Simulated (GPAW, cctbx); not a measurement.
# How far are the atoms of CsPbCl3 from free atoms?

Question: by how much does bonding change the X-ray structure factors of CsPbCl3, how firmly does DFT give the change, and what does a routine refinement make of it?

The structure was built from the perovskite structure type, with a starting volume within about 10 % of a database entry's, and then relaxed; it need not be the stable form. All numbers below are calculated.

**1. Relax the structure**

The density hangs on the geometry, so cell and atoms are relaxed first, with the symmetry held. The cutoff is set higher than for the density because stress converges slowly with plane waves.

Settings: GPAW 26.7.0, PBE, 570 eV, 3×3×3 k-points, Fermi–Dirac width 0.05 eV, BFGS to 0.03 eV/Å.

```text
cell
1.0
     5.547714454    0.000000000    0.000000000
     0.000000000    5.547714454    0.000000000
     0.000000000    0.000000000    5.547714454
Cs Pb Cl
1 1 3
Direct
0.000000000 0.000000000 0.000000000
0.500000000 0.500000000 0.500000000
0.000000000 0.500000000 0.500000000
0.500000000 0.000000000 0.500000000
0.500000000 0.500000000 0.000000000
```

```console
$ OMP_NUM_THREADS=1 mpirun -n 4 gpaw python run.py > gpaw.log
```

```text
BFGS:    0      -17.674759        0.482493
BFGS:    1      -17.684762        0.456545
BFGS:    2      -17.778653        0.036442
BFGS:    3      -17.780286        0.004453
cell  5.7038 5.7038 5.7038  90.00 90.00 90.00
volume 185.559 A^3, largest force 0.000 eV/A, largest stress 0.02 GPa
```

After 3 steps the volume has changed by +8.7 % and the energy by -0.106 eV; the largest stress left is 0.02 GPa. It took 16 s on 4 cores of Arm Neoverse V2 (shared host), peak memory 0.97 GiB.

Relaxed structure: Pm-3m (no. 221), a = 5.7038 Å, b = 5.7038 Å, c = 5.7038 Å, α = 90.00°, β = 90.00°, γ = 90.00°.

| atom | mult. | x | y | z |
| --- | --- | --- | --- | --- |
| Pb1 | 1 | 1/2 | 1/2 | 1/2 |
| Cs1 | 1 | 0 | 0 | 0 |
| Cl1 | 3 | 0 | 1/2 | 1/2 |

**2. The all-electron density**

X-rays see the whole electron density, so the PAW density is rebuilt with its core regions. Subtracting spherical free atoms from the same code cancels the cores and leaves the deformation density Δρ, the part due to bonding.

Settings: PBE, 450 eV, 4×4×4 k-points, Fermi–Dirac width 0.05 eV; primitive cell of 5 atoms.

```console
$ OMP_NUM_THREADS=1 mpirun -n 4 gpaw python run.py > gpaw.log
```

```text
|iter:   1|       0s |  -18.429127 | -0.18 |       |
|iter:   2|       0s |  -18.268189 | -1.82 | -1.22 |
|iter:   3|       0s |  -17.602660 | -1.25 | -1.27 |
...
|iter:   7|       2s |  -17.608485c| -6.27 | -3.55 |
|iter:   8|       3s |  -17.608487c| -7.15 | -4.09c|
|iter:   9|       3s |  -17.608487c| -7.55c| -5.01c|
```

```text
grid (56, 56, 56)  electrons 188.000  moved by bonding 1.018 e
deformation density beyond 0.5 A of the nuclei: max 0.051, min -0.038 e/A^3
atom        x       y       z   Voronoi charge  moment
Pb1    0.5000  0.5000  0.5000      0.432       0.00
Cs2    0.0000  0.0000  0.0000      0.224       0.00
Cl3    0.0000  0.5000  0.5000     -0.219       0.00
Cl4    0.5000  0.0000  0.5000     -0.219       0.00
Cl5    0.5000  0.5000  0.0000     -0.219       0.00
mean inner potential of superposed free atoms 11.205 V
total magnetic moment 0.000 muB
```

Deformation density in a plane through the shortest contact of the Pb atom at the origin, in 0.01 e/Å³ (clipped at ±99); x from -1.6 to 4.5 Å, y from 2.4 down to -2.4 Å:

```text
  0   2   4   0  -3   0   4   2   0   0  -1  -1  -1   0   0   2
  0   1   2   4   4   4   2   1   0   0   0   0   0   0   0   0
 -1  -1   0   2   3   2   0  -1  -1   0   0   0   0   0  -1  -1
 -1  -2  -2  -2  -1  -2  -2  -2  -1   1   2   2   2   1  -1  -2
  0  -2  -3  -2   1  -2  -3  -2   0   2   4   5   4   2   0  -2
  2  -2  -2   2   .   2  -2  -1   2   4   0   .   0   3   2  -1
  3  -1   1   .   .   .   0  -1   3   3   .   .   .   3   3  -1
  2  -2  -2   2   .   2  -2  -1   2   4   0   .   0   3   2  -1
  0  -2  -3  -2   1  -2  -3  -2   0   2   4   5   4   2   0  -2
 -1  -2  -2  -2  -1  -2  -2  -2  -1   1   2   2   2   1  -1  -2
 -1  -1   0   2   3   2   0  -1  -1   0   0   0   0   0  -1  -1
  0   1   2   4   4   4   2   1   0   0   0   0   0   0   0   0
  0   2   4   0  -3   0   4   2   0   0  -1  -1  -1   0   0   2
```

Atoms in or within 0.15 Å of the plane: Pb (0.0, 0.0), Cl (2.9, 0.0) Å. Dots mark points within about 0.45 Å of a nucleus; large values next to them are atomic features.

Cl gains most (-0.22 e) and Pb loses most (+0.43 e); Cl is the most electronegative element, but the order of the others doesn't follow electronegativity. Such charges fall far short of formal ones, since overlapping free atoms already put density on their neighbours. Along the shortest contact from the Pb atom at the map's origin, Pb–Cl at 2.85 Å, Δρ is +0.01 e/Å³ at the midpoint and highest, +0.04, 0.58 Å from Pb (points within 0.5 Å of a nucleus left out): little piles up between the atoms. Point values carry grid noise of about 0.01 e/Å³. The run needed 9 iterations, 7.4 s.

**3. From the density to structure factors**

The Fourier components of Δρ, added to those of the free atoms, give the static X-ray structure factors; the Mott–Bethe relation turns them into the Fourier components V of the potential that fast electrons feel.

```text
static structure factors of the conventional cell: F in electrons, V (Mott-Bethe) in volts
   h  k  l      d  |F| table  |F| free   |F| DFT   change   |V| free  |V| DFT  change %
   0  1  0  5.7038    42.733    42.593    42.638    0.045     1.131    1.095     -3.2
   0  1  1  4.0332   110.332   110.291   109.958   -0.333     3.901    4.035      3.4
   1  1  1  3.2931    14.284    14.366    14.929    0.563     2.581    2.430     -5.8
   0  2  0  2.8519   155.405   155.415   155.821    0.406     6.546    6.465     -1.2
   0  2  1  2.5508    37.814    37.778    37.900    0.122     1.000    0.980     -2.0
   1  2  1  2.3286    99.693    99.678    99.750    0.072     2.722    2.712     -0.4
   0  2  2  2.0166   138.566   138.650   138.628   -0.022     4.957    4.959      0.0
   1  2  2  1.9013    34.907    34.879    34.886    0.007     0.814    0.814     -0.1
   0  3  0  1.9013    34.907    34.879    34.966    0.087     0.814    0.807     -1.0
   0  3  1  1.8037    92.524    92.526    92.637    0.111     2.208    2.199     -0.4
   1  3  1  1.7198     5.242     5.343     5.155   -0.189     1.363    1.377      1.0
   2  2  2  1.6465   127.672   127.746   127.623   -0.123     4.035    4.043      0.2
   0  3  2  1.5819    32.752    32.741    32.744    0.003     0.696    0.696     -0.0
   1  3  2  1.5244    87.061    87.045    87.080    0.035     1.892    1.890     -0.1
```

The largest X-ray change is +0.56 e on 111, 3.9 % of |F|. For electrons V goes as (Z − F)/g², and among components above 0.1 V the largest relative change is this: |V| of 111 moves by -5.8 % (2.58 to 2.43 V) against +3.9 % in |F|. The tabulated Hartree–Fock atoms differ from the free DFT atoms by up to 0.14 e, so the choice of reference atom matters too.

**4. Which functional?**

The same geometry is run with other functionals, to see whether the bonding signal is larger than the spread between approximations. Free atoms are LDA for LDA and PBE otherwise. Any other changed setting is in the row's label.

```
   run  ΔF 111 (e)  ΔF 020 (e)  ΔF 011 (e)  q(Cl) (e)  moved (e)   time
   PBE      +0.563      +0.406      -0.333     -0.219      1.018  7.4 s
   LDA      +0.499      +0.332      -0.323     -0.209      0.923  6.9 s
revPBE      +0.606      +0.453      -0.334     -0.225      1.115  7.8 s
```

At the base's settings ΔF(111) spans +0.499 to +0.606 e, a spread of 19 % of the PBE value; over the three listed reflections the spread is at most 30 %, so the sign holds and the size hangs on the functional. Times are from shared hosts.

**5. Refining ordinary atoms against data with bonding**

Routine crystallography fits spherical atoms. To see the bias, intensities are simulated from tabulated atoms plus the DFT change ΔF, so that bonding alone can misfit (6234 reflections of the full sphere, merged to the counts below, to 0.5 Å, 0.5 % proportional noise plus counting noise, assumed isotropic U as listed, Δρ smeared by the mean U) and refined with cctbx over different ranges.

| range | data | R1 | GooF | U Pb1 (true 0.0042) | U Cs1 (true 0.005) | U Cl1 (true 0.0075) | largest shift (Å) | Δρ max, min (e/Å³) |
| --- | --- | --- | --- | --- | --- | --- | --- | --- |
| all data | 200 | 0.0018 | 1.13 | 0.0042 | 0.0050 | 0.0075 | 0.0000 | 0.15, -0.14 |
| low resolution, d > 0.84 | 54 | 0.0018 | 1.49 | 0.0042 | 0.0050 | 0.0076 | 0.0000 | 0.07, -0.06 |
| high order, d < 0.75 | 129 | 0.0017 | 0.95 | 0.0042 | 0.0050 | 0.0075 | 0.0000 | 0.13, -0.08 |
| occupancies free, d > 0.7 | 85 | 0.0018 | 1.33 | 0.0042 | 0.0050 | 0.0076 | 0.0000 | 0.08, -0.09 |

With all data GooF is 1.13, diluted by the many high-angle data; the misfit shows at low resolution; the top residual peak lies 0.71 Å from Cs and 3.57 Å from Cl. No U is off by more than 3 s.u. at low resolution. Symmetry fixes every coordinate, so the shifts are zero by construction. With Pb1 held at 1 and the scale free, the other occupancies refine to Cs1 0.999(0.001) and Cl1 1.001(0.002), within three s.u. of full.

**6. Answer**

Bonding moves 1.02 e in the primitive cell of CsPbCl3 and changes the structure factors of the conventional cell in the table above by at most 0.56 e (111, 3.9 %). The shortest bond, Pb–Cl, has Δρ = +0.01 e/Å³ at its midpoint. At the base's settings ΔF(111) spans +0.499 to +0.606 e, a spread of 19 % of the PBE value; over the three listed reflections the spread is at most 30 %, so the sign holds and the size hangs on the functional. With all data GooF is 1.13, diluted by the many high-angle data. Limits: static density, frozen cores, no spin–orbit coupling.

[Outputs are excerpts: Python notices, other lines and further rows are left out; steps that failed or that the build refused (PBEsol, TPSS) are not shown.]

[Logs are printed without paths, hosts, clocks, repeated set-up lines and the standing remarks that a program may print on its own settings, such as how far it seeks lower states.]
